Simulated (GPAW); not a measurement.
# 2H-CrTe2 monolayer: simulated STM images, part 2 of 2

What would a tunnelling microscope show on 2H-CrTe2 monolayer?

GPAW 26.7.0; GPAW, PAW setups; layer in a repeated cell with vacuum, relaxation of atoms and in-plane cell (the session's first sound run).

So far. Step 2 (Relaxation): The relaxation lowered the energy of the cell by 0.283 eV (energies extrapolated to zero smearing; the optimiser's log prints free energies). The largest force left on a free atom is 0.0092 eV/Å.

### 3. Plane waves, PBE

The work function is the vacuum plateau of the electrostatic potential less the Fermi level; a dipole layer lets the two faces have plateaus of their own.

This step: GPAW, PAW setups; slab in vacuum (GPAW 26.7.0).

The cell differs from the one that the last finished run ended in (c 19.155 → 19.410 Å).

Input file run.py:

```python
import json
import numpy as np
from ase import Atoms
from ase.dft.stm import STM
from gpaw import GPAW, PW

slab = Atoms(
    ['Te', 'Cr', 'Te'],
    positions=[
        [0.00000, 2.00418, 8.00000],
        [0.00000, -0.00000, 9.70527],
        [0.00000, 2.00418, 11.41055]],
    cell=[[3.47135, -0.0, 0.0], [-1.73568, 3.00628, 0.0], [0.0, 0.0, 19.4105]],
    pbc=[True, True, False])

slab.calc = GPAW(mode=PW(400), xc='PBE', kpts={'size': (9, 9, 1), 'gamma': True},
                 occupations={'name': 'fermi-dirac', 'width': 0.05}, nbands='160%',
                 convergence={'density': 1e-05}, maxiter=200,
                 poissonsolver={'dipolelayer': 'xy'},
                 symmetry={'tolerance': 1e-3}, txt='slab.txt')
result = {}
energy = slab.get_potential_energy()
fermi = slab.calc.get_fermi_level()
v = slab.calc.get_electrostatic_potential().mean((0, 1)) - fermi
n = slab.calc.get_pseudo_density().mean((0, 1))
L = slab.cell[2, 2]
z = np.arange(len(v)) * L / len(v)
low, high = slab.positions[:, 2].min(), slab.positions[:, 2].max()
below, above = np.interp([low - 5.8, high + 5.8], z, v)
slopes = [np.interp(x, z, np.gradient(v, z)) for x in (low - 5.8, high + 5.8)]
eps = np.array([[slab.calc.get_eigenvalues(k, s) for k in range(len(slab.calc.get_ibz_k_points()))]
                for s in range(slab.calc.get_number_of_spins())]) - fermi
top, bottom = eps[eps < 0].max(), eps[eps > 0].min()
dipole = slab.get_dipole_moment()[2]
print(f'energy {energy:.4f} eV, Fermi level {fermi:.4f} eV, dipole {dipole:.5f} e A')
print(f'potential 5.8 A off the faces, from the Fermi level: lower {below:.4f} eV, upper {above:.4f} eV')
print(f'slope of the potential there: lower {slopes[0]:.5f}, upper {slopes[1]:.5f} eV/A')
print(f'nearest levels on the mesh: {top:.4f} and {bottom:.4f} eV')
print('magnetic moment', round(slab.get_magnetic_moment(), 3))
result.update(energy=energy, fermi=fermi, dipole=dipole, below=below, above=above, slopes=slopes, edges=[top, bottom],
              z=z.tolist(), v=v.tolist(), n=n.tolist(), positions=slab.positions.tolist(),
              forces=slab.get_forces(apply_constraint=False).tolist(), moments=slab.get_magnetic_moments().tolist())

# Images need the states of the whole zone, up to time reversal
slab.calc = slab.calc.fixed_density(symmetry={'point_group': False}, txt='states.txt', nbands='250%',
                                    convergence={'bands': 'CBM+1.3'})
stm = STM(slab)
result['stm'] = []
for bias in [-1.0, 1.0]:
    height = high + 4.0
    current = stm.get_averaged_current(bias, height)
    x, y, h = stm.scan(bias, current)
    i, f = divmod(height / L * stm.ldos.shape[2], 1)
    I = abs((1 - f) * stm.ldos[:, :, int(i)] + f * stm.ldos[:, :, int(i) + 1])
    print(f'bias {bias} V: mean current at 4.0 A {current:.4e}, corrugation {np.ptp(h):.4f} A')
    result['stm'].append(dict(bias=bias, current=current, h=(h - high).tolist(), I=I.tolist()))
json.dump(result, open('result.json', 'w'))
```

On the command line:

```console
OMP_NUM_THREADS=1 OPENBLAS_NUM_THREADS=1 python run.py
```

Output:

```text
energy -16.0672 eV, Fermi level -0.2639 eV, dipole 0.00005 e A
potential 5.8 A off the faces, from the Fermi level: lower 4.5795 eV, upper 4.5704 eV
slope of the potential there: lower 0.00006, upper -0.00006 eV/A
nearest levels on the mesh: -0.2641 and 0.2612 eV
magnetic moment 0.0
bias -1.0 V: mean current at 4.0 A 6.9687e-06, corrugation 0.1494 A
bias 1.0 V: mean current at 4.0 A 8.9825e-06, corrugation 0.0474 A
```

The job ended after 52 s (1 thread of Intel Xeon 6975P-C (Granite Rapids), shared host; peak memory 0.3 GiB).

This step gave:

```yaml
dipole_along_the_normal: 5.07e-5 e·Å
levels_nearest_the_fermi_level_on_the_mesh: -0.2641, 0.2612 eV from the Fermi level
upper_work_function: 4.570 eV
lower_work_function: 4.580 eV
corrugation_minus_1: 0.1494 Å
corrugation_1: 0.04743 Å
upper_ionisation_energy: 4.835 eV
```

Table of electrostatic potential energy of an electron (without an applied field's), less the Fermi level, planar mean by z:

```
z (Å)  electrostatic potential energy of an electron (without an applied field's), less the Fermi level, planar mean (eV)
  0.0                                                                                                                4.57
  0.5                                                                                                                4.58
  1.0                                                                                                                4.58
  1.5                                                                                                                4.58
  2.0                                                                                                                4.58
  2.5                                                                                                                4.58
  3.0                                                                                                                4.58
  3.5                                                                                                                4.58
  4.0                                                                                                                4.58
  4.5                                                                                                                4.58
  5.0                                                                                                                4.56
  5.5                                                                                                                4.51
  6.0                                                                                                                4.31
  6.5                                                                                                                3.50
  7.0                                                                                                               0.384
  7.5                                                                                                               -9.93
  8.0                                                                                                               -21.8
  8.5                                                                                                               -10.7
  9.0                                                                                                               -4.22
  9.5                                                                                                               -10.1
 10.0                                                                                                               -8.79
 10.5                                                                                                               -4.27
 11.0                                                                                                               -13.3
 11.5                                                                                                               -21.2
 12.0                                                                                                               -7.33
 12.5                                                                                                                1.27
 13.0                                                                                                                3.73
 13.5                                                                                                                4.36
 14.0                                                                                                                4.52
 14.5                                                                                                                4.56
 15.0                                                                                                                4.57
 15.5                                                                                                                4.57
 16.0                                                                                                                4.57
 16.5                                                                                                                4.57
 17.0                                                                                                                4.57
 17.5                                                                                                                4.57
 18.0                                                                                                                4.57
 18.5                                                                                                                4.57
 19.0                                                                                                                4.57
```

Table of pseudo valence density, planar mean by z:

```
z (Å)  pseudo valence density, planar mean (e/Å³)
 0.00                                      1.7e-6
 0.65                                     -1.6e-6
 1.29                                      1.7e-6
 1.94                                     -1.4e-6
 2.59                                      2.7e-6
 3.24                                      4.6e-6
 3.88                                      3.6e-5
 4.53                                      2.0e-4
 5.39                                     0.00209
 6.04                                      0.0126
 6.69                                      0.0730
 7.33                                       0.282
 7.98                                       0.106
 8.63                                       0.375
 9.27                                       0.353
 9.92                                       0.425
10.57                                       0.349
11.21                                       0.200
11.86                                       0.303
12.51                                       0.124
13.16                                      0.0230
13.80                                     0.00379
14.67                                      3.6e-4
15.31                                      6.0e-5
15.96                                      1.2e-5
16.61                                           0
17.25                                      2.0e-6
17.90                                     -1.5e-6
18.55                                      1.7e-6
19.19                                     -1.6e-6
```

Tip height over the top atom over a1 and a2. Sample bias -1 V, constant current at the mean current 4.0 Å over the top atom.

Ten even steps from '_' (3.93 Å) to '@' (4.08 Å):
```
______::--==++********++==--::______
____::==++++**######**++++==::______
__::==++**##%%%%%%%%##**++==::______
::--++**##%%@@@@@@%%##**++--::......
--==++##%%@@@@@@@@%%##++==--::::::::
==++**%%@@@@@@@@@@%%**++==----::----
++**##%%@@@@@@@@%%##**++==--::::--==
++**##%%@@@@@@%%##**++==----------==
++**##%%%%%%%%##**++++==--------==++
++****######****++++==----------==++
++++++****++++++====----::::----====
====++++++======------::::::------==
----====--------------::::----------
::::::::::::--::--------------::--::
________..::::::------------::::::..
________..::------======------::..__
________..::--====++++====--::..____
________::--==++++++++++==--::______
```
Columns: a1 from 0 to 0.944; rows upwards: a2 from 0 to 0.944.

Local density of states summed over the bias window over a1 and a2. Sample bias -1 V, constant height 4.0 Å over the top atom.

Ten even steps from '0' (6.06 × 1e-6 arbitrary) to '9' (8.39 × 1e-6 arbitrary):
```
000134456654431000
001345677765431000
013456788765431000
134578999875431000
345689999865432112
346799999764332123
457899998754322223
467899987643322233
567788776543222234
456676654433222334
445555443332222333
344444333222222233
333333322222222223
111112222222222222
000001122233222110
000001223333322100
000002333443332000
000013344544331000
```
Columns: a1 from 0 to 0.944; rows upwards: a2 from 0 to 0.944.

Tip height over the top atom over a1 and a2. Sample bias 1 V, constant current at the mean current 4.0 Å over the top atom.

Values in Å, 12 rows by 16 columns, each cell a mean:
```
3.983 3.985 3.989 3.993 3.996 3.998 3.999 4.000 4.000 3.999 3.997 3.995 3.992 3.987 3.984 3.983
3.988 3.990 3.992 3.994 3.995 3.995 3.995 3.995 3.996 3.995 3.995 3.994 3.992 3.989 3.987 3.986
3.995 3.996 3.995 3.994 3.995 3.995 3.995 3.995 3.995 3.994 3.995 3.996 3.995 3.993 3.991 3.992
3.999 3.998 3.996 3.995 3.996 3.996 3.996 3.995 3.995 3.996 3.998 3.999 3.998 3.997 3.997 3.998
4.005 4.000 3.996 3.994 3.995 3.996 3.994 3.995 3.999 4.004 4.007 4.008 4.007 4.006 4.008 4.007
4.006 4.001 3.996 3.995 3.995 3.995 3.996 4.000 4.006 4.010 4.013 4.014 4.013 4.014 4.014 4.011
4.005 4.000 3.996 3.994 3.994 3.997 4.001 4.007 4.012 4.017 4.021 4.022 4.021 4.020 4.015 4.011
4.001 3.997 3.995 3.994 3.996 3.999 4.004 4.011 4.016 4.021 4.025 4.026 4.023 4.018 4.014 4.008
3.996 3.993 3.992 3.993 3.996 3.999 4.004 4.010 4.016 4.021 4.024 4.021 4.016 4.010 4.005 3.999
3.990 3.988 3.988 3.991 3.993 3.997 4.003 4.010 4.016 4.020 4.019 4.015 4.009 4.002 3.996 3.993
3.984 3.983 3.985 3.988 3.992 3.998 4.005 4.011 4.013 4.013 4.012 4.007 4.001 3.994 3.989 3.986
3.981 3.983 3.986 3.990 3.995 3.999 4.004 4.008 4.008 4.008 4.005 4.000 3.996 3.991 3.987 3.983
```
Columns: a1 from 0 to 0.944; rows upwards: a2 from 0 to 0.944.

Local density of states summed over the bias window over a1 and a2. Sample bias 1 V, constant height 4.0 Å over the top atom.

Ten even steps from '0' (8.58 × 1e-6 arbitrary) to '9' (9.52 × 1e-6 arbitrary):
```
001233444444332100
011233333333321100
122333333333322111
233323333323332212
333333333333333223
443333333334444344
543333333345555555
543333333456666666
543333334567777776
543323345678888876
543333456789999876
433333456789998765
332233456789987654
221223456789876543
111122356788765322
000112456777654211
000123456666543210
000123455555432100
```
Columns: a1 from 0 to 0.944; rows upwards: a2 from 0 to 0.944.

The layer is gapped, so the Fermi level lies somewhere inside the gap, set by smearing and numerics, and these work functions are no property of the material; the band edges below the vacuum level are. The potential is flat to 6.0e-5 eV/Å where it is read, so the vacuum is wide enough.

### 4. Outcome

```yaml
work_function_upper_and_lower_face_fermi_level_placed_in_the_gap_by_the_smearing: 4.570 and 4.580 eV
ionisation_energy_from_the_upper_face_highest_filled_level_on_the_mesh: 4.83 eV
electron_affinity_from_the_upper_face_lowest_empty_kohn_sham_level_on_the_mesh: 4.31 eV
dipole_along_the_normal: 5.1e-5 e Å, near the numerical noise
corrugation_at_minus_1_v: 0.149 Å
corrugation_at_1_v: 0.0474 Å
```

**Reading.** The corrugation at constant current is largest at -1 V, where the tip height varies by 0.15 Å over the cell. Negative sample bias images filled states, positive bias empty ones. The levels nearest the Fermi level on the mesh lie 0.525 eV apart, so the slab is gapped there: the smearing puts the Fermi level inside the gap, and from either face the ionisation energy is the work function plus 0.26 eV. Both are Kohn-Sham levels on the mesh, and semilocal gaps are too small, so the affinity tends to come out too large and the ionisation energy too small. The images are of Tersoff-Hamann type: an s-wave tip, no tip-sample forces, heights closer than in a microscope. The starting lattice was a guess from atomic radii; the relaxation moved it by -6 %. With elements this heavy, spin-orbit coupling can move band edges by tenths of an eV. Biases count from a Fermi level whose place in the gap is arbitrary, so only their reach past the band edges has a meaning. The runs had no spin polarisation, so a magnetic state, which thin layers of d-metal atoms can have, wasn't tested. The layer's cell and atoms come from the relaxation; spin-orbit coupling and temperature are left out.

[Logs are printed without paths, hosts, clocks, repeated set-up lines and the standing remarks that a program may print on its own settings, such as how far it seeks lower states.]

[Hosts, paths, dates, database ids (printed as entryN), source tags and the programs' standing remarks are cut or masked in the printed files.]
